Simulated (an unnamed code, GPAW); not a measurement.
# Cutoff, mesh and smearing for a 6-layer slab of K(110), part 2 of 3

Aim: the settings at which the work function of a 6-layer slab of K(110) stops moving.

GPAW 26.7.0 and the unnamed code; unnamed-code plane waves; slab in vacuum with a dipole correction, relaxation (the session's first sound run).

So far, upper work function (eV): step 2 (relaxing the atoms, PBE) 2.40; step 3 (plane waves, PBE) 2.40.

## (4) Cutoff 200

Level of this step: GPAW, PAW setups; slab in vacuum (GPAW).

The cutoff limits how sharply the smooth valence waves can vary, which tells mostly near the atoms.

run.py

```python
import json
import numpy as np
from ase import Atoms
from gpaw import GPAW, PW

slab = Atoms(
    ['K', 'K', 'K', 'K', 'K', 'K'],
    positions=[
        [0.00000, 0.00000, 9.00000],
        [3.69817, 0.00000, 12.69817],
        [0.00000, 0.00000, 16.39634],
        [3.69817, 0.00000, 20.09451],
        [0.00000, 0.00000, 23.79267],
        [3.69817, 0.00000, 27.49084]],
    cell=[[3.69817, -2.615, 0.0], [3.69817, 2.615, 0.0], [0.0, 0.0, 36.49084]],
    pbc=[True, True, False])

slab.calc = GPAW(mode=PW(200), xc='PBE', kpts={'size': (8, 8, 1), 'gamma': True},
                 occupations={'name': 'fermi-dirac', 'width': 0.1}, nbands='160%',
                 convergence={'density': 1e-05}, maxiter=200,
                 poissonsolver={'dipolelayer': 'xy'},
                 symmetry={'tolerance': 1e-3}, txt='slab.txt')
result = {}
energy = slab.get_potential_energy()
fermi = slab.calc.get_fermi_level()
v = slab.calc.get_electrostatic_potential().mean((0, 1)) - fermi
n = slab.calc.get_pseudo_density().mean((0, 1))
L = slab.cell[2, 2]
z = np.arange(len(v)) * L / len(v)
low, high = slab.positions[:, 2].min(), slab.positions[:, 2].max()
below, above = np.interp([low - 6.8, high + 6.8], z, v)
slopes = [np.interp(x, z, np.gradient(v, z)) for x in (low - 6.8, high + 6.8)]
eps = np.array([[slab.calc.get_eigenvalues(k, s) for k in range(len(slab.calc.get_ibz_k_points()))]
                for s in range(slab.calc.get_number_of_spins())]) - fermi
top, bottom = eps[eps < 0].max(), eps[eps > 0].min()
dipole = slab.get_dipole_moment()[2]
print(f'energy {energy:.4f} eV, Fermi level {fermi:.4f} eV, dipole {dipole:.5f} e A')
print(f'potential 6.8 A off the faces, from the Fermi level: lower {below:.4f} eV, upper {above:.4f} eV')
print(f'slope of the potential there: lower {slopes[0]:.5f}, upper {slopes[1]:.5f} eV/A')
print(f'nearest levels on the mesh: {top:.4f} and {bottom:.4f} eV')
print('magnetic moment', round(slab.get_magnetic_moment(), 3))
result.update(energy=energy, fermi=fermi, dipole=dipole, below=below, above=above, slopes=slopes, edges=[top, bottom],
              z=z.tolist(), v=v.tolist(), n=n.tolist(), positions=slab.positions.tolist(),
              forces=slab.get_forces(apply_constraint=False).tolist(), moments=slab.get_magnetic_moments().tolist())
json.dump(result, open('result.json', 'w'))
```

Command:

```
> OMP_NUM_THREADS=1 OPENBLAS_NUM_THREADS=1 python run.py
```

The program printed:

```text
energy -3.2705 eV, Fermi level -0.2110 eV, dipole 0.00003 e A
potential 6.8 A off the faces, from the Fermi level: lower 2.3946 eV, upper 2.3945 eV
slope of the potential there: lower 0.00001, upper -0.00002 eV/A
nearest levels on the mesh: -0.0027 and 0.0140 eV
magnetic moment 0.0
```

The run finished. A setting was moved off its sound value on purpose, so it serves as a test and not as the result.

The fault put into the input: a cutoff under that of the base run: the energy of the cell lies 3.5 eV from the base value (ecut = 200).

The two runs compared:

```
                quantity  this run  sound run  difference
upper work function (eV)    2.3945     2.3978    -0.00333
lower work function (eV)    2.3946     2.3975    -0.00288
```

## (5) Cutoff 300

The cutoff limits how sharply the smooth valence waves can vary, which tells mostly near the atoms.

run.py: that of step 4 with these lines changed.

```diff
@@ -17,3 +17,3 @@
 
-slab.calc = GPAW(mode=PW(200), xc='PBE', kpts={'size': (8, 8, 1), 'gamma': True},
+slab.calc = GPAW(mode=PW(300), xc='PBE', kpts={'size': (8, 8, 1), 'gamma': True},
                  occupations={'name': 'fermi-dirac', 'width': 0.1}, nbands='160%',
```

The program printed:

```text
energy -5.3223 eV, Fermi level -0.2135 eV, dipole 0.00002 e A
potential 6.8 A off the faces, from the Fermi level: lower 2.4005 eV, upper 2.4005 eV
slope of the potential there: lower -0.00041, upper 0.00040 eV/A
nearest levels on the mesh: -0.0027 and 0.0143 eV
magnetic moment 0.0
```

The run finished. A setting was moved off its sound value on purpose, so it serves as a test and not as the result.

The fault put into the input: a cutoff under that of the base run: the energy of the cell lies 1.4 eV from the base value (ecut = 300).

The two runs compared:

```
                quantity  this run  sound run  difference
upper work function (eV)    2.4005     2.3978     0.00264
lower work function (eV)    2.4005     2.3975     0.00302
```

## (6) Cutoff 700: ecut = 700

The cutoff limits how sharply the smooth valence waves can vary, which tells mostly near the atoms.

run.py: that of step 5 with these lines changed.

```diff
@@ -17,3 +17,3 @@
 
-slab.calc = GPAW(mode=PW(300), xc='PBE', kpts={'size': (8, 8, 1), 'gamma': True},
+slab.calc = GPAW(mode=PW(700), xc='PBE', kpts={'size': (8, 8, 1), 'gamma': True},
                  occupations={'name': 'fermi-dirac', 'width': 0.1}, nbands='160%',
```

The program printed:

```text
energy -7.0568 eV, Fermi level -0.2183 eV, dipole 0.00002 e A
potential 6.8 A off the faces, from the Fermi level: lower 2.3961 eV, upper 2.3961 eV
slope of the potential there: lower -0.00032, upper 0.00032 eV/A
nearest levels on the mesh: -0.0032 and 0.0142 eV
magnetic moment 0.0
```

Numbers from this step:

| Quantity | Value |
| --- | --- |
| dipole along the normal | 2.24e-5 e·Å |
| levels nearest the Fermi level on the mesh | -0.003195, 0.01423 eV from the Fermi level |
| upper work function | 2.396 eV |
| lower work function | 2.396 eV |

Table of electrostatic potential energy of an electron (without an applied field's), less the Fermi level, planar mean by z:

```
z (Å)  electrostatic potential energy of an electron (without an applied field's), less the Fermi level, planar mean (eV)
    0                                                                                                                2.40
    1                                                                                                                2.40
    2                                                                                                                2.40
    3                                                                                                                2.40
    4                                                                                                                2.39
    5                                                                                                                2.37
    6                                                                                                                2.28
    7                                                                                                                1.86
    8                                                                                                               0.203
    9                                                                                                               -7.57
   10                                                                                                               0.577
   11                                                                                                                1.78
   12                                                                                                               -1.02
   13                                                                                                               -5.25
   14                                                                                                                1.34
   15                                                                                                                1.49
   16                                                                                                               -4.08
   17                                                                                                               -1.78
   18                                                                                                                1.72
   19                                                                                                               0.850
   20                                                                                                               -7.21
   21                                                                                                               0.154
   22                                                                                                                1.80
   23                                                                                                              -0.402
   24                                                                                                               -6.34
   25                                                                                                                1.11
   26                                                                                                                1.63
   27                                                                                                               -2.99
   28                                                                                                               -2.96
   29                                                                                                                1.34
   30                                                                                                                2.14
   31                                                                                                                2.34
   32                                                                                                                2.39
   33                                                                                                                2.39
   34                                                                                                                2.40
   35                                                                                                                2.40
   36                                                                                                                2.40
```

The pseudo valence density, planar mean oscillates, so the rows of the table below give means over windows of 3.75 Å about each position, cut where the curve ends. Its maxima inside the range that stand out by 2 % of the span (Å: e/Å³): 9.0: 0.404, 12.7: 0.405, 16.5: 0.400, 20.0: 0.400, 23.8: 0.405, 27.5: 0.404. Its minima: 10.9: 0.0171, 14.5: 0.0171, 18.2: 0.0171, 22.0: 0.0171, 25.6: 0.0171.

Pseudo valence density, planar mean against z; means over each step:

z (Å), pseudo valence density, planar mean (e/Å³) and a bar:
```
     1.88      0.000 
     5.62      0.002 #
     9.38      0.124 ##############################
    13.12      0.124 ##############################
    16.88      0.124 ##############################
    20.62      0.124 ##############################
    24.38      0.124 ##############################
    28.12      0.120 #############################
    31.88      0.001 
    35.62      0.000
```

The upper face's work function is 2.396 eV, against 2.398 eV in the first plane-wave PBE run at this geometry.

## (7) K mesh 3×3

The mesh in the plane samples the bands: a metal's Fermi level needs it dense, and band edges must lie on it.

run.py: that of step 6 with these lines changed.

```diff
@@ -17,3 +17,3 @@
 
-slab.calc = GPAW(mode=PW(700), xc='PBE', kpts={'size': (8, 8, 1), 'gamma': True},
+slab.calc = GPAW(mode=PW(400), xc='PBE', kpts={'size': (3, 3, 1), 'gamma': True},
                  occupations={'name': 'fermi-dirac', 'width': 0.1}, nbands='160%',
```

The program printed:

```text
energy -7.0178 eV, Fermi level -0.2810 eV, dipole 0.00005 e A
potential 6.8 A off the faces, from the Fermi level: lower 2.4060 eV, upper 2.4058 eV
slope of the potential there: lower -0.00031, upper 0.00031 eV/A
nearest levels on the mesh: -0.1448 and 0.0231 eV
magnetic moment 0.0
```

The run finished with changed settings (kpts = [3, 3]); it serves as a test.

Side by side:

```
                quantity  this run  sound run  difference
upper work function (eV)    2.4058     2.3978     0.00791
lower work function (eV)    2.4060     2.3975     0.00848
```

## (8) K mesh 5×5

The mesh in the plane samples the bands: a metal's Fermi level needs it dense, and band edges must lie on it.

run.py: that of step 7 with these lines changed.

```diff
@@ -17,3 +17,3 @@
 
-slab.calc = GPAW(mode=PW(400), xc='PBE', kpts={'size': (3, 3, 1), 'gamma': True},
+slab.calc = GPAW(mode=PW(400), xc='PBE', kpts={'size': (5, 5, 1), 'gamma': True},
                  occupations={'name': 'fermi-dirac', 'width': 0.1}, nbands='160%',
```

The program printed:

```text
energy -6.8137 eV, Fermi level -0.2233 eV, dipole 0.00001 e A
potential 6.8 A off the faces, from the Fermi level: lower 2.3960 eV, upper 2.3961 eV
slope of the potential there: lower -0.00033, upper 0.00032 eV/A
nearest levels on the mesh: -0.0553 and 0.0416 eV
magnetic moment 0.0
```

The run finished with changed settings (kpts = [5, 5]); it serves as a test.

Side by side:

```
                quantity  this run  sound run  difference
upper work function (eV)    2.3961     2.3978    -0.00173
lower work function (eV)    2.3960     2.3975    -0.00146
```

## (9) K mesh 12×12: kpts = [12, 12]

The mesh in the plane samples the bands: a metal's Fermi level needs it dense, and band edges must lie on it.

run.py: that of step 8 with these lines changed.

```diff
@@ -17,3 +17,3 @@
 
-slab.calc = GPAW(mode=PW(400), xc='PBE', kpts={'size': (5, 5, 1), 'gamma': True},
+slab.calc = GPAW(mode=PW(400), xc='PBE', kpts={'size': (12, 12, 1), 'gamma': True},
                  occupations={'name': 'fermi-dirac', 'width': 0.1}, nbands='160%',
```

The program printed:

```text
energy -6.7772 eV, Fermi level -0.2172 eV, dipole 0.00001 e A
potential 6.8 A off the faces, from the Fermi level: lower 2.3928 eV, upper 2.3929 eV
slope of the potential there: lower -0.00034, upper 0.00034 eV/A
nearest levels on the mesh: -0.0028 and 0.0056 eV
magnetic moment 0.0
```

This step gave:

```
dipole along the normal                    : 1.04e-5 e·Å
levels nearest the Fermi level on the mesh : -0.002784, 0.005593 eV from the Fermi level
upper work function                        : 2.393 eV
lower work function                        : 2.393 eV
```

The electrostatic potential energy of an electron (without an applied field's), less the Fermi level, planar mean by z:

z (Å), electrostatic potential energy of an electron (without an applied field's), less the Fermi level, planar mean (eV) and a bar from the least value:
```
        0       2.39 ##############################
        1       2.39 ##############################
        2       2.39 ##############################
        3       2.39 ##############################
        4       2.39 ##############################
        5       2.37 ##############################
        6       2.27 ##############################
        7       1.86 ############################
        8       0.22 #######################
        9      -7.55 
       10       0.59 #########################
       11       1.79 ############################
       12      -1.10 ###################
       13      -5.27 #######
       14       1.34 ###########################
       15       1.48 ###########################
       16      -4.09 ##########
       17      -1.77 #################
       18       1.72 ############################
       19       0.86 #########################
       20      -7.07 #
       21       0.17 #######################
       22       1.81 ############################
       23      -0.41 ######################
       24      -6.39 ###
       25       1.13 ##########################
       26       1.64 ############################
       27      -2.94 ##############
       28      -3.03 ##############
       29       1.34 ###########################
       30       2.14 #############################
       31       2.34 ##############################
       32       2.38 ##############################
       33       2.39 ##############################
       34       2.39 ##############################
       35       2.39 ##############################
       36       2.39 ##############################
```

The upper face's work function is 2.393 eV, against 2.398 eV in the first plane-wave PBE run at this geometry.

## (10) Scheme Methfessel-Paxton of order 0 (Gaussian), smearing 0.2

Smearing changes the occupations near the Fermi level, and with them the level itself. Smearing helps the SCF of a metal converge, but it blurs occupations at band edges near the Fermi level.

run.py: that of step 9 with these lines changed.

```diff
@@ -17,4 +17,4 @@
 
-slab.calc = GPAW(mode=PW(400), xc='PBE', kpts={'size': (12, 12, 1), 'gamma': True},
-                 occupations={'name': 'fermi-dirac', 'width': 0.1}, nbands='160%',
+slab.calc = GPAW(mode=PW(400), xc='PBE', kpts={'size': (8, 8, 1), 'gamma': True},
+                 occupations={'name': 'methfessel-paxton', 'width': 0.2}, nbands='160%',
                  convergence={'density': 1e-05}, maxiter=200,
```

The program printed:

```text
energy -6.7639 eV, Fermi level -0.2134 eV, dipole 0.00004 e A
potential 6.8 A off the faces, from the Fermi level: lower 2.3910 eV, upper 2.3909 eV
slope of the potential there: lower -0.00032, upper 0.00033 eV/A
nearest levels on the mesh: -0.0059 and 0.0116 eV
magnetic moment 0.0
```

Numbers from this step:

- dipole along the normal: 3.67e-5 e·Å
- levels nearest the Fermi level on the mesh: -0.005939, 0.01158 eV from the Fermi level
- upper work function: 2.391 eV
- lower work function: 2.391 eV

The upper face's work function is 2.391 eV, against 2.398 eV in the first plane-wave PBE run at this geometry.

## (11) The ladder

The runs compared:

```
no.                                                           run  upper work function (eV)
  1                                                            pw                     2.398
  2                                                    cutoff 700                     2.396
  3                                                  k mesh 12×12                     2.393
  4  scheme Methfessel-Paxton of order 0 (Gaussian), smearing 0.2                     2.391
```

(Continued in part 3 of 3.)

[Logs are printed without paths, hosts, clocks, repeated set-up lines and the standing remarks that a program may print on its own settings, such as how far it seeks lower states.]

[Hosts, paths, dates, database ids (printed as entryN), source tags and the programs' standing remarks are cut or masked in the printed files.]
